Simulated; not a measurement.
# 1T-VO2 monolayer in a perpendicular field

Aim: how the 1T-VO2 monolayer screens a field along its normal, and what the field does to its bands. A positive field points along +c.

Program: an electronic-structure code. Level of theory: plane-wave DFT, PBE+U-D3(BJ), built-in PAW. Results are calculated unless marked as measured.

Report form: the programs' logs are mostly left out.

## 1. Starting point

The cell holds 3 atoms: 2 O and 1 V. Cell: a = 2.965 Å, b = 2.965 Å, c = 20.282 Å, α = 90.0°, β = 90.0°, γ = 120.0°. Vacuum lies along c.

## 2. Relaxation

The starting cell is a guess, so the in-plane lattice and the atoms are relaxed first, with the slab cut off from its images along the normal. The program lengthens the vector along the normal by itself, so c and the volume that it reports differ from the typed ones.

input.yaml reads:

```yaml
crystal:
  lattice:
    - [2.964731, 0.0, 0.0]
    - [-1.4823655, 2.5675323614, 0.0]
    - [0.0, 0.0, 20.2815541772]
  atoms:
    - { symbol: O, position: [0.6666666667, 0.3333333333, 0.4437529748] }
    - { symbol: V, position: [0.0, 0.0, 0.5], spin: 1.0 }
    - { symbol: O, position: [0.3333333333, 0.6666666667, 0.5562470252] }
  periodic: [true, true, false]
magnetization:
  spin_polarized: true
kpoints:
  mp_grid: { grid: [12, 12, 1] }
hamiltonian:
  xc: pbe
  dispersion: d3bj
  hubbard: { sites: [{ species: V, l: d, u_eff: 2.0 }] }
scf:
  occupations: { method: fermi_dirac, width: 0.05 }
  convergence: { dr2_threshold: 1.0e-09 }
relax:
  f_tol: 0.004
  max_steps: 90
  cell: {}
output:
  write_potential: true
  write_density: true
  volumetric_format: npy
```

Started as:

```console
> dft run input.yaml --threads 2 --pin off --max-ram 3072MiB --backend cpu --events-out ev --progress --plain --runs-dir out
```

Run time: 29 min. Hardware: 2 threads of Arm Neoverse N1, shared host; peak memory 1.3 GiB; 34 min of CPU time.

The steps of the relaxation:

```
step  energy less that of the first step (eV)  largest force component (eV/Å)  volume (Å³)
   1                                   0.0000                          2.9747       215.90
   2                                  -0.5644                          0.6576       220.15
   3                                  -0.6335                          0.2147       211.62
   4                                  -0.6377                          0.0158       210.54
   5                                  -0.6381                          0.0001       210.12
  6*                                  -0.6345                          0.0002       210.12
   7                                  -0.6348                          0.0001       209.83
  8*                                  -0.6345                          0.0001       209.83
   9                                  -0.6770                          0.7371       209.83
  10                                  -0.7160                          0.5497       211.45
  11                                  -0.7599                          0.1533       211.84
  12                                  -0.7611                          0.1384       212.99
  13                                  -0.7628                          0.0135       212.34
  14                                  -0.7629                          0.0012       212.36
 15*                                  -0.7671                          0.0014       212.36
  16                                  -0.7671                          0.0022       212.55
 17*                                  -0.7672                          0.0021       212.55
 17*                                  -0.7672                          0.0021       212.55
```

Relaxation steps marked * repeat the geometry before them on a plane-wave basis chosen anew for their cell, so energy and pressure can jump there.

```
cell as run  before   after  change
      a (Å)   2.965   3.032  +2.3 %
      b (Å)   2.965   2.899  -2.2 %
      γ (°)  120.00  121.53  +1.3 %
```

The atoms that moved most (Å, along periodic axes as changes of fractional coordinates times the final cell, across vacuum about the mean position):

```
atom     dx      dy      dz  length
  O1  0.000   0.045   0.182   0.188
  O3  0.000  -0.045  -0.182   0.188
```

Final coordinates:

```xyz
3
Lattice="3.0324 0.0000 0.0000 -1.5162 2.4713 0.0000 0.0000 0.0000 28.3631" Properties=species:S:1:pos:R:3
O     1.5162    0.8691    9.1823
V     0.0000    0.0000   10.1408
O     0.0000    1.6022   11.0993
```

This step gave:

- energy at zero smearing: -4047.5024 eV
- total moment: 1.0000 μB
- site moments: -0.03918, 0.8182, -0.03918 μB

Site moment by atom:

```
atom  site moment (μB)
  O1            -0.039
  V2             0.818
  O3            -0.039
```

The lattice constant a goes from 2.965 to 3.032 Å.

## 3. Single point, field 0

A sawtooth potential applies the field, turning back in the middle of the vacuum. With the dipole correction the typed value is the field outside the slab. The induced dipole is small, so the SCF threshold is tight.

The cell differs from the one that the last finished run ended in (c 28.363 → 19.917 Å).

input.yaml reads:

```yaml
crystal:
  lattice:
    - [3.0324001644, -8.52e-08, 0.0]
    - [-1.516200156, 2.4712862625, 0.0]
    - [0.0, 0.0, 19.9169997352]
  atoms:
    - { symbol: O, position: [0.6758340145, 0.3516680117, 0.4518752884], spin: -0.04 }
    - { symbol: V, position: [0.0, 0.0, 0.5], spin: 0.82 }
    - { symbol: O, position: [0.3241659855, 0.6483319883, 0.5481247116], spin: -0.04 }
magnetization:
  spin_polarized: true
kpoints:
  mp_grid: { grid: [18, 18, 1] }
  band_path:
    path: [[0, 0, 0], [0.5, 0, 0], [0.33333333, 0.33333333, 0], [0, 0, 0]]
    npoints: 16
hamiltonian:
  xc: pbe
  dispersion: d3bj
  hubbard: { sites: [{ species: V, l: d, u_eff: 2.0 }] }
scf:
  occupations: { method: fermi_dirac, width: 0.02585 }
  convergence: { dr2_threshold: 1.0e-10 }
efield:
  axis: 3
  dipole_correction: true
  ramp_position: 0.97
  ramp_width: 0.06
  amplitude: 0
output:
  dos: { projected: true, e_range: [-6, 5] }
  bader: true
  write_potential: true
  write_density: true
  volumetric_format: npy
  elf: true
```

Run time: 7.4 min. Hardware: 2 threads; peak memory 1.9 GiB.

Numbers from this step:

```
site moments                      : -0.03914, 0.8181, -0.03914 μB
dipole along the normal           : -6.53e-7 e·Å
gap along the path                : 0.4862 eV
ionisation energy, upper face     : 7.107 eV
electron affinity, upper face     : 6.621 eV
gap, the smaller of path and mesh : 0.4760 eV
```

Running mean over a fixed 2.5 Å (it still follows the layers) of the planar mean; the ramp of the sawtooth is left out. Table of electron's electrostatic potential energy less the Fermi level by z:

z (Å), electron's electrostatic potential energy less the Fermi level (eV) and a bar from the least value:
```
      3.0       6.83 ##############################
      3.5       6.83 ##############################
      4.0       6.83 ##############################
      4.5       6.83 ##############################
      5.0       6.83 ##############################
      5.5       6.83 ##############################
      6.0       6.83 ##############################
      6.5       6.80 ##############################
      7.0       6.64 ##############################
      7.5       5.49 ############################
      8.0       2.60 ######################
      8.5      -1.12 ################
      9.0      -4.84 #########
      9.5      -8.35 ###
     10.0      -9.84 
     10.5      -7.84 ####
     11.0      -4.23 ##########
     11.5      -0.51 #################
     12.0       3.17 #######################
     12.5       5.81 ############################
     13.0       6.69 ##############################
     13.5       6.81 ##############################
     14.0       6.83 ##############################
     14.5       6.83 ##############################
     15.0       6.83 ##############################
     15.5       6.83 ##############################
     16.0       6.83 ##############################
     16.5       6.83 ##############################
     17.0       6.83 ##############################
```

The density of states has structure finer than the step of the table below, so its rows give means over 0.25 eV, whole bins alone (the curve runs from -6 to 2.19 eV). Peaks (eV: height): total -5.750: 6.06, -5.420: 6.25, -3.660: 6.60, -3.300: 5.09, 1.250: 5.42, 1.360: 4.97, 2.050: 7.77; up -5.750: 5.31, -5.420: 2.86, -3.790: 3.45, -3.660: 3.17, 1.170: 2.79, 1.250: 5.09, 1.360: 4.40; down -5.420: 3.39, -3.660: 3.43, -3.300: 3.40, -1.700: 2.99, 1.690: 4.09, 1.910: 3.05, 2.050: 7.77.

The density of states by energy, zero at the Fermi level of the run, which the smearing sets inside the gap; means over each step; values in states/eV a cell:

```
energy (eV)   total      up    down
      -5.75    2.93    2.18   0.754
      -5.50    3.58    1.48    2.10
      -5.25    3.31    1.72    1.60
      -5.00    3.79    1.78    2.01
      -4.75    2.67   0.957    1.71
      -4.50    2.66    1.23    1.42
      -4.25    2.24   0.988    1.25
      -4.00    1.32   0.896   0.419
      -3.75    3.17    2.18   0.993
      -3.50    3.74    1.54    2.21
      -3.25    3.33    1.44    1.89
      -3.00    2.32    1.07    1.25
      -2.75    1.49   0.636   0.850
      -2.50    1.75   0.808   0.944
      -2.25    2.58    1.20    1.38
      -2.00    1.92   0.867    1.05
      -1.75    2.89    1.39    1.50
      -1.50   0.282   0.260  0.0227
      -1.25       0       0       0
      -1.00   0.518   0.518       0
      -0.75    1.44    1.44       0
      -0.50    1.52    1.52       0
      -0.25   0.434   0.434       0
       0.00       0       0       0
       0.25  0.0828  0.0828       0
       0.50   0.238   0.238       0
       0.75    1.13    1.13       0
       1.00    1.67    1.54   0.137
       1.25    3.70    3.33   0.371
       1.50    3.29    1.88    1.41
       1.75    2.30  0.0163    2.29
       2.00    3.44       0    3.44
```

Projected DOS per atom over height of the atomic layer and energy from the Fermi level. Layers: O V O from below.

Ten even steps from '_' (0.00 states/eV) to '@' (2.76 states/eV), each cell a mean:
```
__@@__
__##__
..@@..
__==__
______
______
__..__
__--__
__::__
______
--__--
--__--
--__--
::__::
==..==
++::++
::..::
--..--
--::--
==--==
==--==
::::::
```
Columns: height of the atomic layer (Å) from 9 to 10.9; rows upwards: energy from the Fermi level (eV) from -5.96 to 2.14.

Projected DOS per atom, spin up over height of the atomic layer and energy from the Fermi level. Layers: O V O from below.

Values in states/eV, 22 rows by 3 columns, each cell a mean:
```
0.00 0.00 0.00
0.11 0.57 0.11
0.26 2.27 0.26
0.15 1.11 0.15
0.02 0.24 0.02
0.00 0.03 0.00
0.08 0.32 0.08
0.20 1.05 0.20
0.05 0.64 0.05
0.01 0.00 0.01
0.56 0.04 0.56
0.46 0.06 0.46
0.40 0.10 0.40
0.34 0.14 0.34
0.54 0.26 0.54
0.69 0.43 0.69
0.41 0.30 0.41
0.44 0.21 0.44
0.39 0.26 0.39
0.60 0.51 0.60
0.51 0.50 0.51
0.56 0.59 0.56
```
Columns: height of the atomic layer (Å) from 9 to 10.9; rows upwards: energy from the Fermi level (eV) from -5.96 to 2.14.

Projected DOS per atom, spin down over height of the atomic layer and energy from the Fermi level. Layers: O V O from below.

Ten even steps from '_' (0.00 states/eV) to '@' (2.63 states/eV), each cell a mean:
```
__@@__
__++__
__..__
______
______
______
______
______
______
______
::__::
::__::
..__..
..__..
::..::
--..--
______
::__::
::..::
::::::
::..::
______
```
Columns: height of the atomic layer (Å) from 9 to 10.9; rows upwards: energy from the Fermi level (eV) from -5.96 to 2.14.

Deep bands are left out, so band numbers here count from the lowest band kept and differ from the log's. The electronic bands at the labelled points (eV, zero at the Fermi level of the run, which the smearing sets inside the gap; # counts the bands kept):

```
      point  up #6  up #7  up #8  up #9  down #5  down #6  down #7  down #8
          Γ  -1.71  -1.06   0.21   1.56    -1.88    -1.76     0.93     1.59
    halfway  -1.64  -0.27   0.72   1.44    -2.50    -1.69     1.37     2.04
  (1/2,0,0)  -2.26  -0.92   0.72   1.24    -2.86    -2.32     1.39     2.04
    halfway  -2.40  -0.91   0.96   1.37    -3.12    -2.39     1.63     2.07
(1/3,1/3,0)  -2.77  -0.97   1.16   1.45    -3.02    -2.78     1.67     2.12
    halfway  -1.68  -0.38   1.13   1.44    -3.21    -1.71     1.76     2.16
          Γ  -1.71  -1.06   0.21   1.56    -1.88    -1.76     0.93     1.59
```

Spin density in the ca plane at fractional y = 0.000, with atoms of V within 0.2 Å of it.

Ten even steps from '0' (0.0 e/Å³) to '9' (1.2 e/Å³), each cell a mean:
```
00000000000000000000002762000000000000000000
00000000000000000000000430000000000000000000
00000000000000000000000000000000000000000000
00000000000000000000000000000000000000000000
00000000000000000000000000000000000000000000
00000000000000000000000210000000000000000000
00000000000000000000000650000000000000000000
00000000000000000000014994100000000000000000
```
Columns run along c (16.0 Å, from fractional 0.07 to 0.88 of the cell), rows up along a (3.0 Å). Atoms in or near the plane, at fractional coordinates: V at (0.50, 0.00).

Valence density in the ca plane at fractional y = 0.000, with atoms of V within 0.2 Å of it. It is the smooth field of the valence electrons, not physical close to the nuclei.

Values in units of 1e0 e/Å³, 5 rows by 16 columns, each cell a mean:
```
0.0 0.0 0.0 0.0 0.0 0.0 0.0 0.2 6.0 1.4 0.0 0.0 0.0 0.0 0.0 0.0
0.0 0.0 0.0 0.0 0.0 0.0 0.0 0.3 0.5 0.4 0.1 0.0 0.0 0.0 0.0 0.0
0.0 0.0 0.0 0.0 0.0 0.0 0.0 0.4 0.3 0.4 0.1 0.0 0.0 0.0 0.0 0.0
0.0 0.0 0.0 0.0 0.0 0.0 0.0 0.2 1.2 0.4 0.1 0.0 0.0 0.0 0.0 0.0
0.0 0.0 0.0 0.0 0.0 0.0 0.0 0.3 8.8 2.1 0.0 0.0 0.0 0.0 0.0 0.0
```
Columns run along c (16.0 Å, from fractional 0.07 to 0.88 of the cell), rows up along a (3.0 Å). Atoms in or near the plane, at fractional coordinates: V at (0.50, 0.00).

ELF of down spins in the ca plane at fractional y = 0.000, with atoms of V within 0.2 Å of it. It is the smooth field of the valence electrons, not physical close to the nuclei.

Ten even steps from '0' (0.00) to '9' (0.78), each cell a mean:
```
00000000000000000000018997100000000000000000
00000000000000000001213652121000000000000000
00000000000000000024662113664100000000000000
00000000000000000136886226886310000000000000
00000000000000000136884115885200000000000000
00000000000000000013431221342100000000000000
00000000000000000000016995100000000000000000
00000000000000000000029998100000000000000000
```
Columns run along c (16.0 Å, from fractional 0.07 to 0.88 of the cell), rows up along a (3.0 Å). Atoms in or near the plane, at fractional coordinates: V at (0.50, 0.00).

The gap is 0.48 eV, with the valence edge 7.11 eV and the conduction edge 6.62 eV under the upper vacuum level.

## 4. Atoms held, field 0.1 V/Å

Edit input.yaml of step 3 so:

```diff
@@ -28,6 +28,4 @@
   ramp_width: 0.06
-  amplitude: 0
+  amplitude: 0.1
 output:
-  dos: { projected: true, e_range: [-6, 5] }
-  bader: true
   write_potential: true
@@ -35,2 +33 @@
   volumetric_format: npy
-  elf: true
```

The job ended after 5.9 min (2 threads; peak memory 1.9 GiB).

The dipole is 0.0125 e·Å, and the gap 0.476 eV.

## 5. Single point, field -0.1 V/Å

Edit input.yaml of step 4 so:

```diff
@@ -28,3 +28,3 @@
   ramp_width: 0.06
-  amplitude: 0.1
+  amplitude: -0.1
 output:
```

It took 5.6 min on 2 threads; peak memory 1.9 GiB.

The dipole is -0.0125 e·Å, and the gap 0.476 eV.

## 6. Single point, field 0.5 V/Å

Edit input.yaml of step 5 so:

```diff
@@ -28,3 +28,3 @@
   ramp_width: 0.06
-  amplitude: -0.1
+  amplitude: 0.5
 output:
```

It took 5.5 min on 2 threads; peak memory 1.9 GiB.

The dipole is 0.0624 e·Å, and the gap 0.476 eV.

## 7. Atoms held, field -0.3 V/Å

Edit input.yaml of step 6 so:

```diff
@@ -28,4 +28,6 @@
   ramp_width: 0.06
-  amplitude: 0.5
+  amplitude: -0.3
 output:
+  dos: { projected: true, e_range: [-6, 5] }
+  bader: true
   write_potential: true
@@ -33 +35,2 @@
   volumetric_format: npy
+  elf: true
```

Run time: 4.9 min. Hardware: 2 threads; peak memory 1.9 GiB; 9.5 min of CPU time.

The dipole is -0.0374 e·Å, and the gap 0.476 eV.

## 8. Response, atoms held

This step: plane-wave DFT, PBE+U-D3(BJ), built-in PAW; response to a field along the normal, atoms held.

The dipoles give the slope, and the difference of two potentials shows where the field is screened.

This step gave:

```yaml
equivalent_conductor_thickness_p_eps_0ae: 3.012 Å
distance_between_the_outer_atoms: 1.917 Å
```

Dipole of the cell against applied field:

```
applied field (V/Å)  dipole of the cell (e·Å)
             -0.300                   -0.0374
             -0.100                   -0.0125
              0.000                   -6.5e-7
              0.100                    0.0125
              0.500                    0.0624
```

The total moment stays at 1 μB for applied field from -0.3 to 0.5 V/Å.

(Continued in part 2 of 2.)

[Logs are printed without paths, hosts, clocks, repeated set-up lines and the standing remarks that a program may print on its own settings, such as how far it seeks lower states.]

[Hosts, paths, dates, database ids (printed as entryN), source tags and the programs' standing remarks are cut or masked in the printed files.]

[Maps of the electrostatic potential energy from the program leave out the sawtooth potential of an applied field or a dipole correction, so their vacuum need not be flat; planar profiles and work functions include it.]

[The density of states shown here was stored with 400 of the rows of the run's finer table, so its peaks can read low, often by over a quarter, or be missed, and its means over a window can be off by a tenth or more.]
